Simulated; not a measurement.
# Quasiparticle gap of MgI2 (1T monolayer)

Wanted: the fundamental gap of MgI2 (1T monolayer) with a many-body correction, and what it costs.

Program: an electronic-structure code. Level of theory: PBEsol, then G0W0 on it, plane waves, PAW. Results are calculated unless marked as measured.

Report form: the programs' logs are mostly left out.

## Step 1: Starting point

The cell holds 3 atoms: 1 Mg and 2 I. Cell: a = 4.210 Å, b = 4.210 Å, c = 33.900 Å, α = 90.0°, β = 90.0°, γ = 120.0°. It derives from I2Mg1. Vacuum lies along c.

The start is a generated structure, not a measured one. Spin-orbit coupling is left out unless a step names it. The default PAW set here is soft_2. Its files were made with PBE. The Coulomb interaction is cut off across the vacuum.

## Step 2: Relaxing the structure

A relaxation at this level of theory: leftover forces would pass straight into the levels.

This step: DFT, PBEsol-D3(BJ), plane waves, PAW.

input.yaml reads:

```yaml
crystal:
  lattice:
    - [4.21, 0.0, 0.0]
    - [-2.105, 3.6459669499, 0.0]
    - [0.0, 0.0, 33.9]
  atoms:
    - { symbol: Mg, position: [0.0, 0.0, 0.5] }
    - { symbol: I, position: [0.3333333333, 0.6666666667, 0.5492625369] }
    - { symbol: I, position: [0.6666666667, 0.3333333333, 0.4507374631] }
  periodic: [true, true, false]
kpoints:
  mp_grid: { grid: [6, 6, 1] }
hamiltonian:
  xc: pbesol
  dispersion: d3bj
scf:
  occupations: { method: fermi_dirac, width: 0.02 }
relax:
  f_tol: 0.01
  max_steps: 100
  cell: {}
```

Run with:

```bash
> dft run input.yaml --threads 8 --pin off --max-ram 17510MiB --backend cpu --events-out ev --progress --plain --runs-dir out
```

Elapsed: 4.5 s, on 8 threads of Arm Neoverse V1, shared host; peak memory 0.87 GiB.

The steps of the relaxation:

```csv
step,energy less that of the first step (eV),largest force component (eV/Å),volume (Å³)
1,0.0000,0.1891,520.35
2,-0.0309,0.0598,507.52
3,-0.0476,0.0299,487.59
4,-0.0478,0.0016,486.85
5*,-0.0470,0.0016,486.85
```

Relaxation steps marked * repeat the geometry before them on a plane-wave basis chosen anew for their cell, so energy and pressure can jump there.

The run keeps the 12 symmetry operations that it works with, so distortions that break them were not tested.

```csv
cell as run,before,after,change
a (Å),4.210,4.072,-3.3 %
b (Å),4.210,4.072,-3.3 %
```

The relaxed structure:

```xyz
3
Lattice="4.0722 0.0000 0.0000 -2.0361 3.5267 0.0000 0.0000 0.0000 33.9000" Properties=species:S:1:pos:R:3
Mg    0.0000    0.0000   16.9500
I     0.0000    2.3511   18.6293
I     2.0361    1.1756   15.2707
```

## Step 3: The PBEsol band structure

Levels along a band path, at the cheap level, show where the edges lie and whether the meshes to come will hold them.

This step: DFT, PBEsol, plane waves, PAW.

The cell differs from the one that the last finished run ended in (c 33.900 → 29.900 Å).

input.yaml reads:

```yaml
crystal:
  lattice:
    - [4.0722385127, 0.0, 0.0]
    - [-2.0361192563, 3.5266620022, 0.0]
    - [0.0, 0.0, 29.9]
  atoms:
    - { symbol: Mg, position: [0.0, 0.0, 0.5] }
    - { symbol: I, position: [0.3333333333, 0.6666666667, 0.5561655048] }
    - { symbol: I, position: [0.6666666667, 0.3333333333, 0.4438344952] }
  periodic: [true, true, false]
kpoints:
  mp_grid: { grid: [6, 6, 1] }
  band_path:
    path:
      - [0, 0, 0]
      - [0.5, 0, 0]
      - [0.3333333333333, 0.3333333333333, 0]
      - [0, 0, 0]
    npoints: 10
hamiltonian:
  xc: pbesol
scf:
  occupations: { method: fermi_dirac, width: 0.02 }
  n_extra_bands: 5
output:
  eigenvalues: true
  forces: true
  stress: true
  write_density: true
  write_potential: true
  elf: true
  volumetric_format: npy
```

Wall time 2.6 s (8 threads); peak memory 0.83 GiB.

This step gave:

```
filled bands                    : 22
gap                             : 3.586 eV
valence top at                  : Γ
conduction bottom at            : M
least direct gap                : 4.123 eV
cell height                     : 29.9 Å
thickness between outer atoms   : 3.359 Å
ionisation potential (top face) : 6.273 eV
electron affinity (top face)    : 2.687 eV
```

The gap is indirect, with the least direct gap 0.54 eV higher.

Electronic bands along the path, in eV, zero at the top of the highest nominally filled band:

```csv
point,band 19,band 20,band 21,band 22,band 23,band 24,band 25,band 26
Γ,-0.28,-0.28,0.00,0.00,4.13,4.86,5.95,6.01
halfway,-1.47,-0.85,-0.72,-0.25,4.55,5.45,5.99,6.67
M,-1.58,-1.25,-0.88,-0.54,3.59,5.33,5.40,6.41
halfway,-1.99,-1.67,-0.97,-0.81,4.17,6.07,6.11,6.67
K,-2.67,-2.18,-0.94,-0.94,4.39,6.28,6.28,8.00
halfway,-1.84,-0.91,-0.86,-0.54,4.89,5.89,6.09,6.74
Γ,-0.28,-0.28,0.00,0.00,4.13,4.86,5.95,6.01
```

Electrostatic potential energy in the ca plane at fractional y = 0.000, with atoms of Mg within 0.2 Å of it. With pseudopotentials it is smooth inside the atoms' cores, unlike the true potential.

Values in eV, 6 rows by 16 columns, each cell a mean:
```
  0   0   0   0   0   0  -1  -3 -15 -17  -5  -1   0   0   0   0
  0   0   0   0   0   0  -1  -4  -7  -8  -4  -2   0   0   0   0
  0   0   0   0   0   0  -3  -8  -3  -3  -7  -4   0   0   0   0
  0   0   0   0   0   0  -3  -7  -4  -3  -6  -4   0   0   0   0
  0   0   0   0   0   0  -1  -3 -10 -11  -4  -1   0   0   0   0
  0   0   0   0   0   0   0  -3 -16 -18  -5  -1   0   0   0   0
```
Columns run along c (16.0 Å, from fractional 0.20 to 0.74 of the cell; values clipped at the 3rd and 97th percentile), rows up along a (4.1 Å). Atoms in or near the plane, at fractional coordinates: Mg at (0.50, 0.00).

Valence density in the ca plane at fractional y = 0.000, with atoms of Mg within 0.2 Å of it. It is the smooth field of the valence electrons, not physical close to the nuclei.

Ten steps, logarithmic in the rise over the least value, from '0' (0 e/Å³) to '9' (21 e/Å³), each cell a mean:
```
00000000000000000000001588510000000000000000
00000000000000000000000144100000000000000000
00000000000000000000111000011110000000000000
00000000000000000011111000011111000000000000
00000000000000000011211100111211000000000000
00000000000000000012221100112221000000000000
00000000000000000011111100011111000000000000
00000000000000000001111000011110000000000000
00000000000000000000000111100000000000000000
00000000000000000000000367300000000000000000
00000000000000000000001699610000000000000000
```
Columns run along c (16.0 Å, from fractional 0.20 to 0.74 of the cell), rows up along a (4.1 Å). Atoms in or near the plane, at fractional coordinates: Mg at (0.50, 0.00).

## Step 4: G0W0 on the 3×3×1 mesh

G0W0 replaces the xc potential by the self-energy, built once from these orbitals. Only a window of levels is corrected, while the sums run over the empty bands that the input names.

This step: G0W0 on PBEsol, plane waves, PAW.

input.yaml, the sections that differ from step 3:

```yaml
kpoints:
  mp_grid: { grid: [3, 3, 1] }
scf:
  occupations: { method: fixed }
  convergence: { dr2_threshold: 1.0e-10 }
gw:
  n_empty_bands: 510
  ecut_chi: 65.0
  qp_bands: [v2, c2]
  qp_kpoints: band_edges
  screening: { model: contour_deformation }
# crystal, hamiltonian: as in step 3
# output: removed
```

It took 31 s on 8 threads; peak memory 2.7 GiB.

Numbers from this step:

```yaml
bands_summed: 532
plane_waves_in_the_screening_matrix: 525
q_points_in_the_mesh: 9
g0w0_gap_on_the_mesh: 6.033 eV
k_of_the_valence_top: 0, 0, 0
k_of_the_conduction_bottom: 0, 0.3333, 0
starting_gap_on_the_mesh: 4.038 eV
z_at_the_valence_top: 0.7883
z_at_the_conduction_bottom: 0.8068
least_direct_g0w0_gap_on_the_computed_points: 6.088 eV
```

The gap on the mesh goes from 4.04 eV to 6.03 eV, a correction of +1.99 eV. Between the two edge states, bare exchange in place of the xc potential would open the gap by 7.14 eV, and correlation takes back 5.14 eV. The start differs from the 3.59 eV found before because this mesh misses an edge.

Limits: finite bands, cutoff and mesh; coarse mesh for a sheet; no spin-orbit coupling. v1 is the top filled band, c1 the lowest empty one. Levels before and after the correction, in eV, zero at the valence-band top of each column:

```csv
,conduction bottom,valence top
Kohn-Sham,4.04,0.00
G0W0,6.03,0.00
```

```csv
,level,occupation,energy (eV)
Kohn-Sham,Γ v2-v1,2,0.000
Kohn-Sham,Γ c1,0,4.108
Kohn-Sham,Γ c2,0,4.846
Kohn-Sham,(0 0.333 0) v2,2,-0.746
Kohn-Sham,(0 0.333 0) v1,2,-0.396
Kohn-Sham,(0 0.333 0) c1,0,4.038
Kohn-Sham,(0 0.333 0) c2,0,5.329
G0W0,Γ v2-v1,2,0.000
G0W0,Γ c1,0,6.088
G0W0,Γ c2,0,6.859
G0W0,(0 0.333 0) v2,2,-0.801
G0W0,(0 0.333 0) v1,2,-0.426
G0W0,(0 0.333 0) c1,0,6.033
G0W0,(0 0.333 0) c2,0,7.175
```

The parts of the quasiparticle energy at the two band edges (eV; QP = start + Σx + Σc − Vxc):

```csv
run,edge,start,Σx,Σc,Vxc,Z,QP
G0W0,valence top,-6.24,-18.03,1.74,-15.24,0.79,-7.29
G0W0,conduction bottom,-2.20,-6.30,-3.41,-10.65,0.81,-1.26
```

## Step 5: What spin-orbit coupling does to the gap

The many-body steps leave out spin-orbit coupling, so its effect is taken from a two-component run, with twice the bands.

This step: DFT, PBEsol with spin-orbit coupling, plane waves, PAW.

input.yaml, the sections that differ from step 4:

```yaml
kpoints:
  mp_grid: { grid: [6, 6, 1] }
  band_path:
    path: [[0.0, 0.0, 0.0], [0.5, 0.0, 0.0], [0.3333333333, 0.3333333333, 0.0]]
    npoints: 1
scf:
  occupations: { method: fixed }
  n_extra_bands: 10
magnetization:
  noncollinear: true
  spin_orbit: true
output:
  eigenvalues: true
  forces: true
  stress: true
# crystal, hamiltonian: as in step 4
# gw: removed
```

Wall time 9.3 s (8 threads); peak memory 2 GiB; 68 s of CPU time.

Numbers from this step:

* gap: 3.222 eV
* valence top at: Γ
* conduction bottom at: M
* least direct gap: 3.764 eV
* cell height: 29.9 Å
* thickness between outer atoms: 3.359 Å
* ionisation potential (top face): 5.899 eV
* electron affinity (top face): 2.677 eV

The gap stands −0.36 eV against PBEsol.

With spin-orbit coupling the PBEsol gap goes from 3.586 eV to 3.222 eV, a change of −0.364 eV, read at the same corners and edge points and on the mesh. Added to the G0W0 gap, 6.033 eV, it gives 5.669 eV.

## Step 6: What came out

```json
{"PBEsol gap": "3.59 eV, indirect", "G0W0 gap on the mesh": "6.03 eV, from k = Γ to k = (0.000, 0.333, 0.000)", "with the spin-orbit change": "5.67 eV", "GW settings": "3×3×1 mesh, 510 empty bands, screening to 65 eV", "known limits": "not at the basis limit; coarse mesh for a sheet"}
```

**Reading.** The starting gap on the GW mesh lies 0.45 eV above that of the first step, which used other files or more points, so the gap over the zone is lower by roughly that much. G0W0 changes the gap by +1.99 eV, from 4.04 eV to 6.03 eV on the mesh: the valence edge shifts by −1.05 eV and the conduction edge by +0.94 eV on the run's own scale; in a sheet such absolute shifts are far from their band limit. Z is 0.79 and 0.81 at the edges, as usual for well-defined quasiparticles. The GW step took 31 s, about 12 times the 2.6 s of the PBEsol step. Bands and cutoff are finite, so the gap is not at the basis limit. The miss can reach some tenths of an eV and take either sign; the mesh is an error of its own. The mesh in the plane is coarse for a sheet; gap and any exciton binding can still move on denser ones.

[Paths, hosts, dates, memory and timing lines, banners, echoed tables and standing remarks are left out of the program output.]

[Logs are printed without paths, hosts, clocks, repeated set-up lines and the standing remarks that a program may print on its own settings, such as how far it seeks lower states.]

[Runs of the session that timed out or met a known fault of the program may be left out.]

[Cells called generated may have been cut or substituted from an entry of the Crystallography Open Database or the Materials Project.]

[Hosts, paths, dates, database ids (printed as entryN), source tags and the programs' standing remarks are cut or masked in the printed files.]
